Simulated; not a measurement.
## Lattice dynamics of Na3Sc (built on the sites of a database entry of LuTl3)

Aim: the vibrations of Na3Sc (built on the sites of a database entry of LuTl3), their spectra, and whether the structure is stable.

Program: an electronic-structure code. Level of theory: DFT PBEsol, scalar-relativistic, plane waves, PAW. Results are calculated unless marked as measured.

The structure was built from a prototype and need not be the compound's stable phase.

### 1. Starting point

The structure is cubic, space group Pm-3m (No. 221). Conventional cell: a = 4.856 Å, b = 4.856 Å, c = 4.856 Å, α = 90.00°, β = 90.00°, γ = 90.00°. Nearest to Sc lie 12 Na at 3.43 Å. Na has 4 Sc at 3.43 Å and 8 Na at 3.43 Å nearest. Farther neighbours are not listed.

### 2. Relaxation

The cell and atoms are relaxed, since residual forces and stress would shift the frequencies.

input.yaml reads:

```yaml
crystal:
  lattice:
    - [4.85617, 0.0, 0.0]
    - [0.0, 4.85617, 0.0]
    - [0.0, 0.0, 4.85617]
  atoms:
    - { symbol: Sc, position: [0.0, 0.0, 0.0] }
    - { symbol: Na, position: [0.0, 0.5, 0.5] }
    - { symbol: Na, position: [0.5, 0.0, 0.5] }
    - { symbol: Na, position: [0.5, 0.5, 0.0] }
kpoints:
  mp_grid: { grid: [8, 8, 8] }
hamiltonian:
  xc: pbesol
scf:
  occupations: { method: gaussian, width: 0.1 }
output:
  forces: true
  stress: true
  eigenvalues: true
relax:
  adjacent_minimum: "off"
  f_tol: 0.005
  max_steps: 80
  cell: { stress_tol: 0.05 }
```

The run is started by

```console
$ dft run input.yaml --threads 8 --pin off --max-ram 14336MiB --backend cpu --events-out ev --progress --plain --runs-dir out
```

Numbers of over 12 decimals in the logs are rounded to 6 here.

The log of the run:

```text
Engine: dft, aarch64-unknown-linux-gnu
Pseudopotentials: kind: paw
Pseudopotential: Sc, paw, valence charge 11, recommended cutoff 420 eV (normal), Sc.paw
Pseudopotential: Na, paw, valence charge 9, recommended cutoff 420 eV (normal), Na.paw
Functional definition: PBEsol
  exchange = pbesol_x
  correlation = pbesol_c
Crystal: 4 atoms, lattice volume = 114.520 Å³
Basis set: ecut = 420 eV, 2205 PW (Γ), exchange–correlation on 72×72×72 points (8 copies of the dense FFT grid, shifted against one another)
Bands: 23, of which v1, the nominal top of the filled ones, is band 19 counted from 1 (18 counted from 0)
Symmetry: 48 space group operations
Space group: Pm-3m (ITA 221), of the structure as read, at distance tolerance 4.9e-5 Å
k-points: 35 of 512
Non-local potential: Sc, projectors of the file, l = 0: 3, l = 1: 2, l = 2: 3, l = 3: 1
Non-local potential: Na, projectors of the file, l = 0: 3, l = 1: 2, l = 2: 1
PAW form: soft (Blöchl's): semilocal exchange-correlation on the pseudo side does not see the compensation charge
PAW frozen core: Sc, regenerated for the run's functional, and the local potential with it (the file was generated under x = pbe(κ = 0.804, μ = 0.219515), c = pbe(β = 0.066725))
PAW frozen core: Na, regenerated for the run's functional, and the local potential with it (the file was generated under x = pbe(κ = 0.804, μ = 0.219515), c = pbe(β = 0.066725))
PAW one-centre angular grid: Sc, 590 points (default); XC on 64 Gauss nodes
PAW one-centre angular grid: Na, 110 points (default); XC on 64 Gauss nodes
Initial density: superposition of atomic densities (neutral atoms: chi_scale 0, normalization atom), corrected by the library's trained network
Initial wavefunctions: pseudopotential atomic-orbital guess
Functional: x = pbesol(κ = 0.804, μ = 0.123457), c = pbesol(β = 0.046)
SCF iter   1: F=—  HF=-6537.169737 eV  |F-HF|=—  |Δ(HF+E_count)|=         —  Δρ=3.37e-3  dr2=1.10e-2  ethr=1.77e-3  ⟨swp⟩=4.3  Hψ=2853  notcnv=0
preconditioner: auto → Kerker (q_TF=auto, 2.270 Å⁻¹)  [metal: Δε(μ)=0.024 eV  Ē_g=1.926 eV  σ=0.100 eV  W_gap=0.13  n_scr=26 (ndim 8)  ℏωp=8.5 eV  f_vac=0.000  D(μ)=4.87/eV (n_scr^D=32)]
SCF iter   2: F=—  HF=-6537.167389 eV  |F-HF|=—  |Δ(HF+E_count)|=   2.35e-3  Δρ=1.56e-3  dr2=2.67e-3  ethr=2.90e-5  ⟨swp⟩=3.0  Hψ=1797  notcnv=0
SCF iter   3: F=—  HF=-6537.167422 eV  |F-HF|=—  |Δ(HF+E_count)|=   3.32e-5  Δρ=8.00e-4  dr2=1.12e-3  ethr=7.03e-6  ⟨swp⟩=1.5  Hψ=833  notcnv=0
SCF iter   4: F=—  HF=-6537.167390 eV  |F-HF|=—  |Δ(HF+E_count)|=   3.21e-5  Δρ=3.28e-4  dr2=2.86e-4  ethr=2.96e-6  ⟨swp⟩=2.0  Hψ=881  notcnv=0
SCF iter   5: F=—  HF=-6537.167333 eV  |F-HF|=—  |Δ(HF+E_count)|=   5.67e-5  Δρ=1.21e-4  dr2=2.09e-5  ethr=7.51e-7  ⟨swp⟩=2.0  Hψ=914  notcnv=0
SCF iter   6: F=—  HF=-6537.167319 eV  |F-HF|=—  |Δ(HF+E_count)|=   1.44e-5  Δρ=2.40e-5  dr2=1.17e-6  ethr=5.50e-8  ⟨swp⟩=2.0  Hψ=913  notcnv=0
SCF iter   7: F=—  HF=-6537.167319 eV  |F-HF|=—  |Δ(HF+E_count)|=   1.21e-7  Δρ=8.72e-6  dr2=1.85e-7  ethr=3.08e-9  ⟨swp⟩=2.0  Hψ=891  notcnv=0
SCF iter   8: F=-6537.167319 eV  HF=-6537.167319 eV  |F-HF|=6.64e-9  |Δ(HF+E_count)|=   1.10e-8  Δρ=2.30e-6  dr2=9.85e-9  ethr=2.63e-10  ⟨swp⟩=3.7  Hψ=2341  notcnv=0
SCF 1 converged in 8 iterations: F = -6537.167319 eV  dr2 = 9.85e-9
  greatest PAW one-centre occupation: 0.999 electrons in one spin orbital (limit 2), on the Na atom at site 3 (counted from 0), in its partial waves of l = 0
relax step   1: F+E_penalty+E_count = -6537.16731868 eV  Δ(F+E_penalty+E_count) = +0.000e0 eV  max|allowed force component| = 3.531e-29 eV/Å  Δτ_max = 0.0000 Å  P = +1.265 GPa  Ω = 114.520 Å³  (8 SCF iters, dr2 threshold 1.00e-7 eV, accepted)
Crystal: 4 atoms, lattice volume = 118.348 Å³
Basis set: ecut = 420 eV, 2325 PW (Γ), exchange–correlation on 72×72×72 points (8 copies of the dense FFT grid, shifted against one another)
Initial density: handed on by an earlier stage of this run
Initial wavefunctions: those handed on with the density
iter 1 solved again at ethr=1.50e-6 eV; its pass at ethr=3.10e-3 eV (dr2=5.71e-4 eV) is discarded
SCF iter   1: F=—  HF=-6537.190246 eV  |F-HF|=—  |Δ(HF+E_count)|=         —  Δρ=5.61e-4  dr2=5.97e-4  ethr=1.50e-6  ⟨swp⟩=1.3  Hψ=3865  notcnv=0
preconditioner: auto → Kerker (q_TF=auto, 2.258 Å⁻¹)  [metal: Δε(μ)=0.017 eV  Ē_g=1.853 eV  σ=0.100 eV  W_gap=0.09  n_scr=26 (ndim 8)  ℏωp=8.4 eV  f_vac=0.000  D(μ)=5.17/eV (n_scr^D=32)]
SCF iter   2: F=—  HF=-6537.190163 eV  |F-HF|=—  |Δ(HF+E_count)|=   8.36e-5  Δρ=3.21e-4  dr2=1.91e-4  ethr=1.50e-6  ⟨swp⟩=2.0  Hψ=887  notcnv=0
SCF iter   3: F=—  HF=-6537.190115 eV  |F-HF|=—  |Δ(HF+E_count)|=   4.79e-5  Δρ=1.95e-4  dr2=8.37e-5  ethr=5.02e-7  ⟨swp⟩=1.5  Hψ=836  notcnv=0
SCF iter   4: F=—  HF=-6537.190101 eV  |F-HF|=—  |Δ(HF+E_count)|=   1.37e-5  Δρ=6.16e-5  dr2=9.84e-6  ethr=2.20e-7  ⟨swp⟩=2.0  Hψ=890  notcnv=0
SCF iter   5: F=—  HF=-6537.190099 eV  |F-HF|=—  |Δ(HF+E_count)|=   2.56e-6  Δρ=1.52e-5  dr2=4.39e-7  ethr=2.59e-8  ⟨swp⟩=2.8  Hψ=1195  notcnv=0
SCF iter   6: F=-6537.190098 eV  HF=-6537.190098 eV  |F-HF|=1.56e-8  |Δ(HF+E_count)|=   1.40e-7  Δρ=4.57e-6  dr2=5.11e-8  ethr=1.05e-9  ⟨swp⟩=4.7  Hψ=2759  notcnv=0
SCF 2 converged in 6 iterations: F = -6537.190098 eV  dr2 = 5.11e-8
relax step   2: F+E_penalty+E_count = -6537.19009836 eV  Δ(F+E_penalty+E_count) = -2.278e-2 eV  max|allowed force component| = 2.423e-29 eV/Å  Δτ_max = 0.0000 Å  P = +0.666 GPa  Ω = 118.348 Å³  energy of the carried Pulay correction = -1.079e-4 eV  (6 SCF iters, dr2 threshold 4.00e-7 eV, accepted)
Crystal: 4 atoms, lattice volume = 122.913 Å³
Basis set: ecut = 420 eV, 2469 PW (Γ), exchange–correlation on 72×72×72 points (8 copies of the dense FFT grid, shifted against one another)
iter 1 solved again at ethr=2.70e-6 eV; its pass at ethr=3.10e-3 eV (dr2=1.02e-3 eV) is discarded
SCF iter   1: F=—  HF=-6537.200298 eV  |F-HF|=—  |Δ(HF+E_count)|=         —  Δρ=7.01e-4  dr2=1.07e-3  ethr=2.70e-6  ⟨swp⟩=1.1  Hψ=3850  notcnv=0
preconditioner: auto → Kerker (q_TF=auto, 2.243 Å⁻¹)  [metal: Δε(μ)=0.021 eV  Ē_g=1.794 eV  σ=0.100 eV  W_gap=0.12  n_scr=26 (ndim 8)  ℏωp=8.2 eV  f_vac=0.000  D(μ)=5.38/eV (n_scr^D=32)]
SCF iter   2: F=—  HF=-6537.200150 eV  |F-HF|=—  |Δ(HF+E_count)|=   1.47e-4  Δρ=3.75e-4  dr2=2.49e-4  ethr=2.70e-6  ⟨swp⟩=2.0  Hψ=892  notcnv=0
SCF iter   3: F=—  HF=-6537.200063 eV  |F-HF|=—  |Δ(HF+E_count)|=   8.70e-5  Δρ=2.23e-4  dr2=1.08e-4  ethr=6.55e-7  ⟨swp⟩=1.8  Hψ=856  notcnv=0
SCF iter   4: F=—  HF=-6537.200050 eV  |F-HF|=—  |Δ(HF+E_count)|=   1.39e-5  Δρ=7.99e-5  dr2=1.66e-5  ethr=2.85e-7  ⟨swp⟩=1.9  Hψ=863  notcnv=0
SCF iter   5: F=—  HF=-6537.200046 eV  |F-HF|=—  |Δ(HF+E_count)|=   3.72e-6  Δρ=1.74e-5  dr2=7.57e-7  ethr=4.38e-8  ⟨swp⟩=2.0  Hψ=913  notcnv=0
SCF iter   6: F=-6537.200046 eV  HF=-6537.200046 eV  |F-HF|=2.78e-8  |Δ(HF+E_count)|=   2.24e-7  Δρ=5.19e-6  dr2=7.78e-8  ethr=1.05e-9  ⟨swp⟩=5.0  Hψ=2908  notcnv=0
SCF 3 converged in 6 iterations: F = -6537.200046 eV  dr2 = 7.78e-8
  greatest PAW one-centre occupation: 0.999 electrons in one spin orbital (limit 2), on the Na atom at site 1 (counted from 0), in its partial waves of l = 0
relax step   3: F+E_penalty+E_count = -6537.20004562 eV  Δ(F+E_penalty+E_count) = -9.947e-3 eV  max|allowed force component| = 1.434e-28 eV/Å  Δτ_max = 0.0000 Å  P = +0.059 GPa  Ω = 122.913 Å³  energy of the carried Pulay correction = -2.320e-4 eV  (6 SCF iters, dr2 threshold 4.00e-7 eV, accepted)
[...]
relax step   4: F+E_penalty+E_count = -6537.20012167 eV  Δ(F+E_penalty+E_count) = -7.606e-5 eV  max|allowed force component| = 8.949e-30 eV/Å  Δτ_max = 0.0000 Å  P = +0.003 GPa  Ω = 123.373 Å³  energy of the carried Pulay correction = -2.442e-4 eV  (5 SCF iters, dr2 threshold 8.62e-9 eV, accepted)
Initial wavefunctions: pseudopotential atomic-orbital guess (no wavefunctions were taken with the density)
iter 1 solved again at ethr=3.76e-8 eV; its pass at ethr=3.10e-3 eV (dr2=1.43e-5 eV) is discarded
SCF iter   1: F=—  HF=-6537.202455 eV  |F-HF|=—  |Δ(HF+E_count)|=         —  Δρ=5.36e-4  dr2=8.24e-6  ethr=3.76e-8  ⟨swp⟩=3.0  Hψ=5531  notcnv=0
preconditioner: auto → Kerker (q_TF=auto, 2.242 Å⁻¹)  [metal: Δε(μ)=0.018 eV  Ē_g=1.798 eV  σ=0.100 eV  W_gap=0.10  n_scr=26 (ndim 8)  ℏωp=8.2 eV  f_vac=0.000  D(μ)=5.36/eV (n_scr^D=32)]
SCF iter   2: F=—  HF=-6537.200906 eV  |F-HF|=—  |Δ(HF+E_count)|=   1.55e-3  Δρ=2.71e-4  dr2=2.31e-6  ethr=2.17e-8  ⟨swp⟩=2.1  Hψ=976  notcnv=0
SCF iter   3: F=—  HF=-6537.200350 eV  |F-HF|=—  |Δ(HF+E_count)|=   5.55e-4  Δρ=5.02e-5  dr2=7.29e-7  ethr=6.08e-9  ⟨swp⟩=2.0  Hψ=1276  notcnv=0
SCF iter   4: F=—  HF=-6537.200333 eV  |F-HF|=—  |Δ(HF+E_count)|=   1.73e-5  Δρ=3.12e-6  dr2=7.94e-9  ethr=1.92e-9  ⟨swp⟩=2.0  Hψ=932  notcnv=0
SCF iter   5: F=—  HF=-6537.200333 eV  |F-HF|=—  |Δ(HF+E_count)|=   7.28e-9  Δρ=1.02e-6  dr2=2.34e-9  ethr=2.09e-11  ⟨swp⟩=2.0  Hψ=1352  notcnv=0
SCF iter   6: F=—  HF=-6537.200333 eV  |F-HF|=—  |Δ(HF+E_count)|=  4.18e-11  Δρ=2.98e-7  dr2=2.56e-10  ethr=6.15e-12  ⟨swp⟩=2.0  Hψ=907  notcnv=0
SCF iter   7: F=—  HF=-6537.200333 eV  |F-HF|=—  |Δ(HF+E_count)|=  2.09e-11  Δρ=1.52e-7  dr2=5.84e-11  ethr=1.00e-12  ⟨swp⟩=3.8  Hψ=2384  notcnv=0
SCF iter   8: F=-6537.200333 eV  HF=-6537.200333 eV  |F-HF|=4.55e-12  |Δ(HF+E_count)|=  7.28e-12  Δρ=5.67e-8  dr2=8.13e-12  ethr=1.00e-12  ⟨swp⟩=3.1  Hψ=2305  notcnv=0
SCF 5 converged in 8 iterations: F = -6537.200333 eV  dr2 = 8.13e-12
relax step   5: F+E_penalty+E_count = -6537.20033322 eV  Δ(F+E_penalty+E_count) = -2.115e-4 eV  max|allowed force component| = 9.565e-30 eV/Å  Δτ_max = 0.0000 Å  P = +0.004 GPa  Ω = 123.373 Å³  stress off target by 3.51e-3 GPa  SCF on the basis re-selected at this cell (its energy is not comparable with the rows above)  (8 SCF iters)
basis re-selected at this cell: Δ(F+E_penalty+E_count) = -2.115e-4 eV, ΔP = +0.000 GPa vs the last step (what re-selecting the basis moved, of the pressure what is left beyond the Pulay correction that the steps carried, after the strain that the cell walked since its last selection, with what the two solves' SCF thresholds leave and, on support functions, any second-order correction that the steps lacked; it is no m [...]
SCF converged after 8 iterations
Free energy (F): -6537.200333 eV
Harris-Foulkes:  -6537.200333 eV  (|F-HF|=4.55e-12)
Internal energy: -6537.173543 eV  (E = F + TS)
E sigma→0 (E₀):  -6537.186938 eV
Entropy (-TS):   -0.026790 eV (-6.698 meV/atom)
Fermi energy:    3.498355 eV
--- Per-component energies (eV) ---
  E_band       = -896.867062
  E_kinetic    = 618.399286
  E_local      = -5114.482740  (includes V_loc(G=0)·N_el)
  E_nonlocal   = 433.897646
  E_hartree    = 1835.346907
  E_xc         = -214.584020
  E_vxc        = -272.278996  (∫ρ·V_xc dr)
  E_paw        = -1692.496494  (= ΣΔE_a)
  E_vpaw       = -233.096001  (= ΣTr[D̂ρ^β])
  E_aug_tail   = -0.000092  (compensation charges beyond the density's cutoff)
  E_ewald      = -2403.547143
  E_core_change = 0.293106  (= ΣΔE_core)
  E_smearing   = -0.026790  (= −TS)
  E_closure    = 0.000000  (closes the sum)
  Σ components = -6537.200333   (vs F -6537.200333, Δ=0.00e0)
--- Forces (eV/Å), atoms counted from 1 ---
  atom   1  Sc    -0.00000000    -0.00000000    -0.00000000
  atom   2  Na    -0.00000000     0.00000000     0.00000000
  atom   3  Na     0.00000000     0.00000000    -0.00000000
  atom   4  Na     0.00000000     0.00000000     0.00000000
  max |Σ_I F_I| component: 1.54e-29 eV/Å
--- Stress (GPa, compression-positive) ---
        0.003515       0.000000      -0.000000
        0.000000       0.003515      -0.000000
       -0.000000      -0.000000       0.003515
  P = ⅓ Tr σ = 0.0035 GPa (0.035 kbar)
--- Band table (eV; the first three rows and the last of 35) ---
  k-point 0: bands = [... 15 lower, -20.5684, -0.3857, 3.4135, 3.4135, 4.2782, 4.2782, 4.2782, 5.3940]
  k-point 1: bands = [... 15 lower, -20.5689, -0.2856, 3.3189, 3.4360, 4.2075, 4.2075, 4.2846, 4.7995]
  k-point 2: bands = [... 15 lower, -20.5702, 0.0098, 2.8283, 3.4915, 4.0747, 4.0747, 4.3000, 4.4113]
  k-point 34: bands = [... 15 lower, -20.5599, 3.2170, 3.2170, 3.2170, 3.8377, 3.8701, 3.8701, 3.8701]
--- Relaxed structure (4 steps of the walk, 4 accepted, 1 SCFs on fresh bases) ---
  F+E_penalty+E_count = -6537.20033322 eV   max|allowed force component| = 9.565e-30 eV/Å   (the final SCF, on the basis selected at the relaxed cell)
  cell:  # Å, volume = 123.3735 Å³
    - [4.978218, 0, 0]
    - [0, 4.978218, 0]
    - [0, 0, 4.978218]
  atoms:
    - { symbol: Sc, position: [0, 0, 0] }
    - { symbol: Na, position: [0, 0.5, 0.5] }
    - { symbol: Na, position: [0.5, 0, 0.5] }
    - { symbol: Na, position: [0.5, 0.5, 0] }
```

Wall time 4.7 s (8 threads of Arm Neoverse V1, shared host); peak memory 0.53 GiB.

The steps of the relaxation:

```
step  energy less that of the first step (eV)  largest force component (eV/Å)  pressure (GPa)  volume (Å³)
   1                                   0.0000                          0.0000            1.27       114.52
   2                                  -0.0228                          0.0000            0.67       118.35
   3                                  -0.0327                          0.0000            0.06       122.91
   4                                  -0.0328                          0.0000            0.00       123.37
  5*                                  -0.0330                          0.0000            0.00       123.37
```

Relaxation steps marked * repeat the geometry before them on a plane-wave basis chosen anew for their cell, so energy and pressure can jump there.

Forces are held to the 48 operations that the run works with; a distortion that breaks them can't arise in this run.

```
conventional cell, symmetrised  before  after  change
                         a (Å)   4.856  4.978  +2.5 %
                         b (Å)   4.856  4.978  +2.5 %
                         c (Å)   4.856  4.978  +2.5 %
              volume (Å³/atom)   28.63  30.84  +7.7 %
```

Final coordinates:

```xyz
4
Lattice="4.9782 0.0000 0.0000 0.0000 4.9782 0.0000 0.0000 0.0000 4.9782" Properties=species:S:1:pos:R:3 pbc="T T T"
Sc    0.0000    0.0000    0.0000
Na    0.0000    2.4891    2.4891
Na    2.4891    0.0000    2.4891
Na    2.4891    2.4891    0.0000
```

This step gave:

```
pressure          : 0.003515 GPa
volume per atom   : 30.84 Å³
gap on the k-mesh : 0 eV
```

In this step the volume went from 28.63 to 30.84 Å³/atom.

### 3. Relaxing to small forces for the phonons

Phonons need a cell at rest on their own settings, so the relaxation is repeated with tight tolerances on forces and stress on the k mesh and occupations of the first response run.

input.yaml, the sections that differ from step 2:

```yaml
crystal:
  lattice:
    - [4.9782181759, 0.0, 0.0]
    - [0.0, 4.9782181759, 0.0]
    - [0.0, 0.0, 4.9782181759]
  atoms:
    - { symbol: Sc, position: [0.0, 0.0, 0.0] }
    - { symbol: Na, position: [0.0, 0.5, 0.5] }
    - { symbol: Na, position: [0.5, 0.0, 0.5] }
    - { symbol: Na, position: [0.5, 0.5, 0.0] }
scf:
  occupations: { method: methfessel_paxton, width: 0.15 }
relax:
  adjacent_minimum: "off"
  f_tol: 0.001
  max_steps: 60
  cell: { stress_tol: 0.01 }
# kpoints, hamiltonian, output: as in step 2
```

The log of the run:

```text
[...]
Crystal: 4 atoms, lattice volume = 123.373 Å³
Basis set: ecut = 420 eV, 2469 PW (Γ), exchange–correlation on 72×72×72 points (8 copies of the dense FFT grid, shifted against one another)
Bands: 23, of which v1, the nominal top of the filled ones, is band 19 counted from 1 (18 counted from 0)
Symmetry: 48 space group operations
[...]
k-points: 35 of 512
[...]
--- Relaxed structure (1 steps of the walk, 1 accepted, 1 SCFs on fresh bases) ---
[...]
cell:  # Å, volume = 123.3735 Å³
    - [4.9782181759, 0.0, 0.0]
    - [0.0, 4.9782181759, 0.0]
    - [0.0, 0.0, 4.9782181759]
  atoms:
    - { symbol: Sc, position: [0.0, 0.0, 0.0] }
    - { symbol: Na, position: [0.0, 0.5, 0.5] }
    - { symbol: Na, position: [0.5, 0.0, 0.5] }
    - { symbol: Na, position: [0.5, 0.5, 0.0] }
[key lines of the parts left out:]
SCF converged after 6 iterations
Free energy (F): -6537.186963 eV
Fermi energy:    3.493430 eV
P = ⅓ Tr σ = -0.0096 GPa (-0.096 kbar)
```

It took 3.8 s on 8 threads; peak memory 0.55 GiB; 18 s of CPU time.

Little changed from the start: no atom moved by 0.005 Å and no cell edge by 0.1 %.

Numbers from this step:

```
pressure : -0.009644 GPa
```

The forces vanish by symmetry and the pressure is -0.010 GPa, within the tolerances set. The cell now holds 30.84 Å³/atom.

(Continued in part 2 of 2.)

[Logs are printed without paths, hosts, clocks, repeated set-up lines and the standing remarks that a program may print on its own settings, such as how far it seeks lower states.]

[Hosts, paths, dates, database ids (printed as entryN), source tags and the programs' standing remarks are cut or masked in the printed files.]
